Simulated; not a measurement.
# Stack of 1T-CaBr2 under 1T-CdI2, shifted by two thirds of the diagonal in a perpendicular field, part 2 of 2

What dipole does a perpendicular field induce in the stack of 1T-CaBr2 under 1T-CdI2, shifted by two thirds of the diagonal, and does the gap follow? A positive field points along +c.

Plane-wave DFT, PBE-D3(BJ), built-in PAW.

So far. Step 2 (Relaxing the slab): The lattice constant a goes from 4.300 to 4.224 Å.

## Step 3: Single point, field 0, start network

A sawtooth potential applies the field, turning back in the middle of the vacuum. With the dipole correction the typed value is the field outside the slab. The induced dipole is small, so the SCF threshold is tight.

The cell differs from the one that the last finished run ended in (c 48.397 → 28.609 Å).

File input.yaml:

```yaml
crystal:
  lattice:
    - [4.2240743214, 0.0, 0.0]
    - [-2.1120371607, 3.6581556698, 0.0]
    - [0.0, 0.0, 28.6086013296]
  atoms:
    - { symbol: Br, position: [0.6666666667, 0.3333333333, 0.3145907029] }
    - { symbol: Ca, position: [0.0, 0.0, 0.369605734] }
    - { symbol: Br, position: [0.3333333333, 0.6666666667, 0.4244770503] }
    - { symbol: I, position: [0.3333333333, 0.6666666667, 0.5634378095] }
    - { symbol: Cd, position: [0.6666666667, 0.3333333333, 0.6243910713] }
    - { symbol: I, position: [0.0, 0.0, 0.6854092971] }
kpoints:
  mp_grid: { grid: [12, 12, 1] }
  band_path:
    path: [[0, 0, 0], [0.5, 0, 0], [0.33333333, 0.33333333, 0], [0, 0, 0]]
    npoints: 16
hamiltonian:
  xc: pbe
  dispersion: d3bj
scf:
  occupations: { method: fermi_dirac, width: 0.02585 }
  convergence: { dr2_threshold: 1.0e-10 }
efield:
  axis: 3
  dipole_correction: true
  ramp_position: 0.97
  ramp_width: 0.06
  amplitude: 0
output:
  dos: { projected: true, e_range: [-6, 5] }
  write_potential: true
  write_density: true
  volumetric_format: npy
  elf: true
```

The run is started by

```bash
> dft run input.yaml --threads 4 --pin off --max-ram 6144MiB --backend cpu --events-out ev --progress --plain --runs-dir out
```

Numbers of over 12 decimals in the logs are rounded to 6 here.

What it wrote:

```text
[...]
Crystal: 6 atoms, lattice volume = 442.069 Å³
Basis set: ecut = 420 eV, 8585 PW (Γ)
Bands: 47, of which v1, the nominal top of the filled ones, is band 39 counted from 1 (38 counted from 0)
Symmetry: 6 space group operations
[...]
k-points: 19 of 144 (time reversal used)
[...]
SCF iter   1: F=—  HF=-30672.829858 eV  |F-HF|=—  |Δ(HF+E_count)|=         —  Δρ=5.86e-4  dr2=5.13e-3  ethr=1.77e-3  p=0.003 e·Å  D=1.34e-3 V/Å  ΔV_dip=-0.04 eV  dr2_dipole=3.08e-4  V_vac-E_F(+/−)=5.09/5.13 eV  ⟨swp⟩=17.8  Hψ=5948  notcnv=0  defer=6
efield: sawtooth ramp at fractional position 0.9700 (set: `efield.ramp_position`, or a place that a band, a saddle search or an elastic batch's reference lends), width 0.0600; the density the first Hamiltonian is built on has a dipole p = 0.003 e·Å; the dipole correction subtracts the counter field D = 1.34e-3 V/Å, which shifts the + side's vacuum level by -0.04 eV against the − side's; the planar-averaged density in the ramp window peaks in size at 8.9e-6 e/Å³
[...]
SCF iter   2: F=—  HF=-30672.832208 eV  |F-HF|=—  |Δ(HF+E_count)|=   2.35e-3  Δρ=4.12e-4  dr2=1.64e-3  ethr=6.57e-6  p=-0.003 e·Å  D=-1.30e-3 V/Å  ΔV_dip=0.04 eV  dr2_dipole=5.76e-7  V_vac-E_F(+/−)=5.06/5.03 eV  ⟨swp⟩=3.1  Hψ=1829  notcnv=0  defer=45
[...]
SCF iter  10: F=-30672.832025 eV  HF=-30672.832025 eV  |F-HF|=2.91e-11  |Δ(HF+E_count)|=  6.40e-10  Δρ=1.22e-7  dr2=6.93e-11  ethr=1.00e-12  p=-0.002 e·Å  D=-9.13e-4 V/Å  ΔV_dip=0.03 eV  dr2_dipole=1.05e-14  V_vac-E_F(+/−)=5.03/5.00 eV  ⟨swp⟩=13.6  Hψ=3375  notcnv=0
SCF 1 converged in 10 iterations: F = -30672.832025 eV  dr2 = 6.93e-11
[...]
NSCF: frozen V_eff on 49 k-points
efield: sawtooth ramp at fractional position 0.9700 (kept from the solve that this one continues, or follows in the run), width 0.0600; the density the first Hamiltonian is built on has a dipole p = -0.002 e·Å; the dipole correction subtracts the counter field D = -9.13e-4 V/Å, which shifts the + side's vacuum level by +0.03 eV against the − side's; the planar-averaged density in the ramp window peaks in size at 3.1e-6 e/Å³
[...]
SCF converged after 10 iterations
Free energy (F): -30672.832025 eV
[...]
Internal energy: -30672.832025 eV  (E = F + TS)
E sigma→0 (E₀):  -30672.832025 eV
Fermi energy:    0.096803 eV
Dipole field:    D = -0.000913 V/Å  (p = -0.002230 e·Å, saw-weighted, corrected)
Work function:   Φ+ = 5.0257 eV   Φ− = 4.9995 eV
Levels:          The Fermi level and band energies are counted from a zero that moves with the ramp; work functions are not
[...]
--- Band table (eV; the first three rows and the last of 19) ---
  k-point 0: bands = [... 35 lower, -1.4117, -1.4117, -1.1295, -1.1295, 1.7742, 2.9050, 3.2458, 3.2458, ... 4 higher]
  k-point 1: bands = [... 35 lower, -1.7119, -1.5105, -1.3473, -1.1294, 1.9795, 3.0557, 3.2206, 3.3201, ... 4 higher]
  k-point 2: bands = [... 35 lower, -1.9188, -1.8052, -1.7358, -1.1612, 2.2534, 2.9677, 3.5195, 3.6008, ... 4 higher]
  k-point 18: bands = [... 35 lower, -3.0500, -3.0274, -1.7970, -1.7482, 1.9067, 3.5383, 3.7001, 3.7005, ... 4 higher]
```

Run time: 53 s. Hardware: 4 threads of Intel Xeon at 2.50GHz (Skylake/Cascade Lake), shared host; peak memory 1.2 GiB.

This step gave:

* dipole along the normal: -0.002230 e·Å
* gap along the path: 2.421 eV
* smallest direct gap along the path: 2.664 eV
* step between the vacuum levels: 0.02611 eV
* ionisation energy, upper face: 6.250 eV
* electron affinity, upper face: 3.830 eV
* ionisation energy, lower face: 6.224 eV
* gap, the smaller of path and mesh: 2.421 eV

Running mean over a fixed 2.5 Å (it still follows the layers) of the planar mean; the ramp of the sawtooth is left out. Table of electron's electrostatic potential energy less the Fermi level by z:

| z (Å) | electron's electrostatic potential energy less the Fermi level (eV) |
| --- | --- |
| 4 | 5.00 |
| 5 | 5.00 |
| 6 | 4.98 |
| 7 | 4.55 |
| 8 | 0.683 |
| 9 | -2.97 |
| 10 | -5.54 |
| 11 | -5.37 |
| 12 | -3.61 |
| 13 | -0.0250 |
| 14 | 3.68 |
| 15 | 2.06 |
| 16 | -0.630 |
| 17 | -2.48 |
| 18 | -2.78 |
| 19 | -2.20 |
| 20 | 0.118 |
| 21 | 2.80 |
| 22 | 4.77 |
| 23 | 5.01 |
| 24 | 5.02 |
| 25 | 5.03 |

The density of states has structure finer than the step of the table below, so its rows give means over 0.25 eV, whole bins alone (the curve runs from -6 to 3.18 eV). Peaks (eV: height): -4.620: 22.2, -4.180: 11.1, -4.040: 19.5, -3.330: 22.8, -3.080: 14.6, -2.750: 20.8, -1.730: 14.7.

The density of states by energy, zero at the Fermi level of the run, which the smearing sets inside the gap; means over each step:

| energy (eV) | density of states (states/eV a cell) |
| --- | --- |
| -5.25 | 0 |
| -5.00 | 2.62 |
| -4.75 | 4.75 |
| -4.50 | 3.78 |
| -4.25 | 5.38 |
| -4.00 | 8.13 |
| -3.75 | 4.79 |
| -3.50 | 7.79 |
| -3.25 | 13.2 |
| -3.00 | 10.3 |
| -2.75 | 9.69 |
| -2.50 | 3.77 |
| -2.25 | 2.33 |
| -2.00 | 4.75 |
| -1.75 | 7.57 |
| -1.50 | 5.32 |
| -1.25 | 1.75 |
| -1.00 | 0 |
| -0.75 | 0 |
| -0.50 | 0 |
| -0.25 | 0 |
| 0.00 | 0 |
| 0.25 | 0 |
| 0.50 | 0 |
| 0.75 | 0 |
| 1.00 | 0 |
| 1.25 | 0.612 |
| 1.50 | 1.34 |
| 1.75 | 3.07 |
| 2.00 | 2.18 |
| 2.25 | 1.10 |
| 2.50 | 1.86 |
| 2.75 | 2.62 |
| 3.00 | 3.19 |

Projected DOS per atom over height of the atomic layer and energy from the Fermi level. Layers: Br Ca Br I Cd I from below.

Values in states/eV, 22 rows by 6 columns, each cell a mean:
```
0.04 0.15 0.04 0.00 0.00 0.00
0.01 0.02 0.01 0.00 0.00 0.00
0.00 0.01 0.00 0.34 0.83 0.34
0.00 0.00 0.00 0.47 1.25 0.47
0.00 0.00 0.00 0.14 0.41 0.14
0.00 0.00 0.00 0.00 0.00 0.00
0.00 0.00 0.00 0.00 0.00 0.00
0.00 0.00 0.00 0.00 0.00 0.00
0.00 0.00 0.00 0.00 0.00 0.00
0.00 0.00 0.00 0.00 0.00 0.00
0.00 0.00 0.00 0.53 0.03 0.58
0.01 0.00 0.09 3.29 0.16 3.16
0.03 0.00 0.10 1.98 0.08 1.98
0.29 0.00 0.34 1.34 0.03 1.47
3.41 0.02 2.78 1.84 0.05 2.04
5.17 0.05 5.11 0.98 0.03 0.93
1.26 0.03 1.39 1.02 0.02 0.94
2.82 0.35 3.06 0.51 0.04 0.51
0.72 0.22 0.85 0.68 0.58 0.61
0.00 0.00 0.01 0.88 1.05 0.85
0.00 0.00 0.00 0.00 0.00 0.00
0.00 0.00 0.00 0.00 0.00 0.00
```
Columns: height of the atomic layer (Å) from 9 to 19.6 (not evenly spaced); rows upwards: energy from the Fermi level (eV) from -5.96 to 3.13.

Electronic bands along the path, in eV, zero at the Fermi level of the run, which the smearing sets inside the gap:

| point | band 36 | band 37 | band 38 | band 39 | band 40 | band 41 | band 42 | band 43 |
| --- | --- | --- | --- | --- | --- | --- | --- | --- |
| Γ | -1.51 | -1.51 | -1.23 | -1.23 | 1.68 | 2.81 | 3.15 | 3.15 |
| halfway | -2.45 | -2.09 | -1.86 | -1.32 | 2.02 | 2.69 | 3.69 | 3.69 |
| M | -2.73 | -2.54 | -1.72 | -1.47 | 1.20 | 2.38 | 3.82 | 4.07 |
| halfway | -3.07 | -2.81 | -1.86 | -1.72 | 1.61 | 2.78 | 3.90 | 3.92 |
| K | -3.15 | -3.12 | -1.89 | -1.84 | 1.81 | 3.44 | 3.60 | 3.60 |
| halfway | -2.71 | -2.13 | -1.83 | -1.61 | 2.13 | 3.00 | 3.21 | 4.03 |
| Γ | -1.51 | -1.51 | -1.23 | -1.23 | 1.68 | 2.81 | 3.15 | 3.15 |

Valence density in the ca plane at fractional y = 0.000, with atoms of Ca and I within 0.2 Å of it. It is the smooth field of the valence electrons, not physical close to the nuclei.

Values in e/Å³, 6 rows by 16 columns, each cell a mean:
```
0.0 0.0 0.0 0.0 0.0 0.0 0.0 0.1 2.0 2.3 0.1 0.0 0.0 0.0 0.0 0.0
0.0 0.0 0.0 0.0 0.0 0.0 0.0 0.1 0.2 0.2 0.1 0.0 0.0 0.0 0.1 0.1
0.0 0.0 0.0 0.0 0.0 0.0 0.1 0.2 0.1 0.1 0.2 0.1 0.0 0.1 0.3 0.2
0.0 0.0 0.0 0.0 0.0 0.0 0.1 0.2 0.1 0.1 0.2 0.1 0.0 0.1 0.3 0.2
0.0 0.0 0.0 0.0 0.0 0.0 0.0 0.1 0.4 0.4 0.1 0.0 0.0 0.0 0.1 0.1
0.0 0.0 0.0 0.0 0.0 0.0 0.0 0.1 2.8 3.1 0.1 0.0 0.0 0.0 0.0 0.0
```
Columns run along c (16.0 Å, from fractional 0.06 to 0.62 of the cell), rows up along a (4.2 Å). Atoms in or near the plane, at fractional coordinates: Ca at (0.37, 0.00).

ELF in the ca plane at fractional y = 0.000, with atoms of Ca and I within 0.2 Å of it. It is the smooth field of the valence electrons, not physical close to the nuclei.

Values, 6 rows by 16 columns, each cell a mean:
```
0.00 0.01 0.04 0.18 0.81 0.46 0.05 0.01 0.01 0.05 0.06 0.08 0.58 0.41 0.67 0.58
0.00 0.09 0.39 0.34 0.20 0.22 0.45 0.14 0.08 0.44 0.46 0.14 0.37 0.67 0.69 0.34
0.02 0.24 0.67 0.70 0.17 0.53 0.74 0.30 0.18 0.71 0.69 0.21 0.13 0.21 0.14 0.03
0.01 0.21 0.63 0.65 0.13 0.46 0.71 0.27 0.17 0.68 0.66 0.20 0.16 0.36 0.29 0.08
0.00 0.05 0.26 0.22 0.38 0.21 0.31 0.09 0.05 0.30 0.33 0.11 0.46 0.65 0.73 0.43
0.00 0.00 0.02 0.23 0.82 0.53 0.02 0.01 0.00 0.02 0.03 0.08 0.59 0.36 0.64 0.61
```
Columns run along c (16.0 Å, from fractional 0.21 to 0.77 of the cell), rows up along a (4.2 Å). Atoms in or near the plane, at fractional coordinates: Ca at (0.37, 0.00), I at (0.69, 0.00).

Electrostatic potential energy in the ca plane at fractional y = 0.000, with atoms of Ca and I within 0.2 Å of it. With pseudopotentials it is smooth inside the atoms' cores, unlike the true potential.

Values in eV, 6 rows by 16 columns, each cell a mean:
```
  5   5   5   5   5   5   4   0 -18 -20  -1   4   5   5   4   4
  5   5   5   5   5   5   4   2  -4  -4   2   4   5   4   2   2
  5   5   5   5   5   5   4   1   2   2   1   4   5   3  -2   0
  5   5   5   5   5   5   4   2   1   1   1   4   5   3  -1   0
  5   5   5   5   5   5   4   2  -8  -9   1   4   5   4   3   3
  5   5   5   5   5   5   4   0 -20 -21  -1   4   5   5   4   4
```
Columns run along c (16.0 Å, from fractional 0.06 to 0.62 of the cell; values clipped at the 3rd and 97th percentile), rows up along a (4.2 Å). Atoms in or near the plane, at fractional coordinates: Ca at (0.37, 0.00).

The gap is 2.42 eV, with the valence edge 6.25 eV and the conduction edge 3.83 eV under the upper vacuum level. Spin-orbit coupling, left out in this run, matters for the bands of elements this heavy.

## Step 4: Atoms held, field 0.1 V/Å

input.yaml: that of step 3 with these lines changed.

```diff
@@ -26,7 +26,6 @@
   dipole_correction: true
-  ramp_position: 0.97
-  ramp_width: 0.06
-  amplitude: 0
+  ramp_position: 0.9682
+  ramp_width: 0.0703
+  amplitude: 0.1
 output:
-  dos: { projected: true, e_range: [-6, 5] }
   write_potential: true
@@ -34,2 +33 @@
   volumetric_format: npy
-  elf: true
```

What it wrote:

```text
[...]
Crystal: 6 atoms, lattice volume = 442.069 Å³
Basis set: ecut = 420 eV, 8585 PW (Γ)
Bands: 47, of which v1, the nominal top of the filled ones, is band 39 counted from 1 (38 counted from 0)
Symmetry: 6 space group operations
[...]
k-points: 19 of 144 (time reversal used)
[...]
k-point 0: bands = [... 35 lower, -1.2928, -1.2928, -1.0053, -1.0053, 1.8902, 2.7847, 3.1297, 3.1297, ... 4 higher]
  k-point 1: bands = [... 35 lower, -1.5937, -1.3909, -1.2239, -1.0059, 2.0966, 2.9347, 3.1018, 3.2040, ... 4 higher]
  k-point 2: bands = [... 35 lower, -1.8056, -1.6907, -1.6156, -1.0384, 2.3731, 2.8514, 3.4035, 3.4794, ... 4 higher]
  k-point 18: bands = [... 35 lower, -3.0919, -3.0831, -1.6652, -1.6435, 2.0278, 3.4234, 3.5851, 3.5852, ... 4 higher]
[key lines of the parts left out:]
SCF converged after 12 iterations
Free energy (F): -30672.835983 eV
Fermi energy:    0.219110 eV
Dipole field:    D = 0.033323 V/Å  (p = 0.081410 e·Å, saw-weighted, corrected)
```

The job ended after 54 s (4 threads; peak memory 1.1 GiB).

The dipole is 0.0814 e·Å, 0.0836 e·Å from its value without field, and the gap 2.418 eV.

## Step 5: Single point, field -0.1 V/Å

input.yaml: that of step 4 with these lines changed.

```diff
@@ -28,3 +28,3 @@
   ramp_width: 0.0703
-  amplitude: 0.1
+  amplitude: -0.1
 output:
```

What it wrote:

```text
[...]
Crystal: 6 atoms, lattice volume = 442.069 Å³
Basis set: ecut = 420 eV, 8585 PW (Γ)
Bands: 47, of which v1, the nominal top of the filled ones, is band 39 counted from 1 (38 counted from 0)
Symmetry: 6 space group operations
[...]
k-points: 19 of 144 (time reversal used)
[...]
k-point 0: bands = [... 35 lower, -1.5344, -1.5344, -1.2520, -1.2520, 1.6537, 3.0145, 3.3207, 3.3612, ... 4 higher]
  k-point 1: bands = [... 35 lower, -1.8318, -1.6331, -1.4695, -1.2519, 1.8584, 3.1698, 3.3361, 3.4355, ... 4 higher]
  k-point 2: bands = [... 35 lower, -2.0287, -1.9111, -1.8583, -1.2837, 2.1313, 3.0826, 3.6350, 3.7057, ... 4 higher]
  k-point 18: bands = [... 35 lower, -2.9863, -2.8847, -1.9293, -1.8512, 1.7843, 3.6516, 3.8135, 3.8151, ... 4 higher]
[key lines of the parts left out:]
SCF converged after 12 iterations
Free energy (F): -30672.836430 eV
Fermi energy:    -0.025634 eV
Dipole field:    D = -0.035154 V/Å  (p = -0.085881 e·Å, saw-weighted, corrected)
```

It took 56 s on 4 threads; peak memory 1.1 GiB; 2.7 min of CPU time.

The dipole is -0.0859 e·Å, -0.0837 e·Å from its value without field, and the gap 2.421 eV.

## Step 6: Response, atoms held

This step: plane-wave DFT, PBE-D3(BJ), built-in PAW; response to a field along the normal, atoms held.

The dipoles give the slope, and the difference of two potentials shows where the field is screened.

Numbers from this step:

| Item | Value |
| --- | --- |
| equivalent conductor thickness p/(ε₀AE) | 9.795 Å |
| distance between the outer atoms | 10.61 Å |

The dipole of the cell by applied field:

| applied field (V/Å) | dipole of the cell (e·Å) |
| --- | --- |
| -0.1000 | -0.0859 |
| 0.0000 | -0.00223 |
| 0.1000 | 0.0814 |

Local field over the applied field, running mean. From the potentials at -0.1 and 0.1 V/Å; running mean over 2.8 Å. Local field over applied field against z:

| z (Å) | local field over applied field |
| --- | --- |
| 4.5 | 0.999 |
| 5.0 | 0.997 |
| 5.5 | 0.991 |
| 6.0 | 0.973 |
| 6.5 | 0.926 |
| 7.0 | 0.831 |
| 7.5 | 0.697 |
| 8.0 | 0.553 |
| 8.5 | 0.418 |
| 9.0 | 0.320 |
| 9.5 | 0.265 |
| 10.0 | 0.247 |
| 10.5 | 0.241 |
| 11.0 | 0.242 |
| 11.5 | 0.251 |
| 12.0 | 0.288 |
| 12.5 | 0.365 |
| 13.0 | 0.466 |
| 13.5 | 0.551 |
| 14.0 | 0.583 |
| 14.5 | 0.546 |
| 15.0 | 0.446 |
| 15.5 | 0.316 |
| 16.0 | 0.203 |
| 16.5 | 0.140 |
| 17.0 | 0.124 |
| 17.5 | 0.122 |
| 18.0 | 0.122 |
| 18.5 | 0.124 |
| 19.0 | 0.133 |
| 19.5 | 0.173 |
| 20.0 | 0.271 |
| 20.5 | 0.414 |
| 21.0 | 0.575 |
| 21.5 | 0.730 |
| 22.0 | 0.858 |
| 22.5 | 0.940 |
| 23.0 | 0.977 |
| 23.5 | 0.992 |
| 24.0 | 0.998 |

Electrons, planar mean, per unit field. The induced electron density by z:

| z (Å) | induced electron density (e/Å³ per V/Å) |
| --- | --- |
| 4.5 | 2.0e-6 |
| 5.0 | 7.4e-6 |
| 5.5 | 2.6e-5 |
| 6.0 | 9.1e-5 |
| 6.5 | 2.9e-4 |
| 7.0 | 8.3e-4 |
| 7.5 | 0.00206 |
| 8.0 | 0.00336 |
| 8.5 | 0.00205 |
| 9.0 | 5.3e-4 |
| 9.5 | -4.7e-4 |
| 10.0 | -0.00130 |
| 10.5 | -1.3e-4 |
| 11.0 | 0.00109 |
| 11.5 | 8.8e-4 |
| 12.0 | -2.5e-4 |
| 12.5 | -0.00136 |
| 13.0 | -0.00321 |
| 13.5 | -0.00209 |
| 14.0 | -2.8e-5 |
| 14.5 | 0.00196 |
| 15.0 | 0.00332 |
| 15.5 | 0.00181 |
| 16.0 | 0.00107 |
| 16.5 | -7.6e-5 |
| 17.0 | -9.4e-4 |
| 17.5 | -8.2e-4 |
| 18.0 | 3.3e-4 |
| 18.5 | 0.00112 |
| 19.0 | 3.1e-4 |
| 19.5 | -4.2e-4 |
| 20.0 | -0.00141 |
| 20.5 | -0.00298 |
| 21.0 | -0.00304 |
| 21.5 | -0.00161 |
| 22.0 | -6.6e-4 |
| 22.5 | -2.4e-4 |
| 23.0 | -8.2e-5 |
| 23.5 | -2.6e-5 |
| 24.0 | -7.8e-6 |

The smaller of the gaps on the path and on the k-mesh, counted as 0 under 0.03 eV. The gap stays at 2.42 eV for applied field from -0.1 to 0.1 V/Å.

By hand: between -0.1 and 0.1 V/Å the dipole changes by 0.1673 e·Å, a slope of 0.8365 e·Å²/V. A perfect conductor of thickness t has p = ε₀AEt, so t = 180.95 × 0.8365 / 15.452 = 9.80 Å (e/ε₀ = 180.95 V·Å, A in Å²).

The induced dipole is that of a conductor 9.80 Å thick.

## Step 7: Summary of results

```
gap without field                          : 2.42 eV
ionisation energy, upper face              : 6.25 eV
electron affinity, upper face              : 3.83 eV
step between the vacuum levels             : 0.0261 eV
equivalent conductor thickness, atoms held : 9.80 Å
```

The induced dipole equals that of a perfect conductor 9.80 Å thick, while the outer atoms lie 10.61 Å apart; an out-of-plane ε follows only once a thickness t is chosen, by 1 − 1/ε = 9.80 Å / t. The two faces differ: the vacuum level above lies 0.03 eV higher than the one below. The gap stays within 0.01 eV of 2.42 eV over the fields run, up to 0.1 V/Å in size. Semilocal functionals give gaps that are too small, and excitons are not included. Spin-orbit coupling is left out, which matters for the bands of elements this heavy.

[Logs are printed without paths, hosts, clocks, repeated set-up lines and the standing remarks that a program may print on its own settings, such as how far it seeks lower states.]

[Hosts, paths, dates, database ids (printed as entryN), source tags and the programs' standing remarks are cut or masked in the printed files.]

[Maps of the electrostatic potential energy from the program leave out the sawtooth potential of an applied field or a dipole correction, so their vacuum need not be flat; planar profiles and work functions include it.]
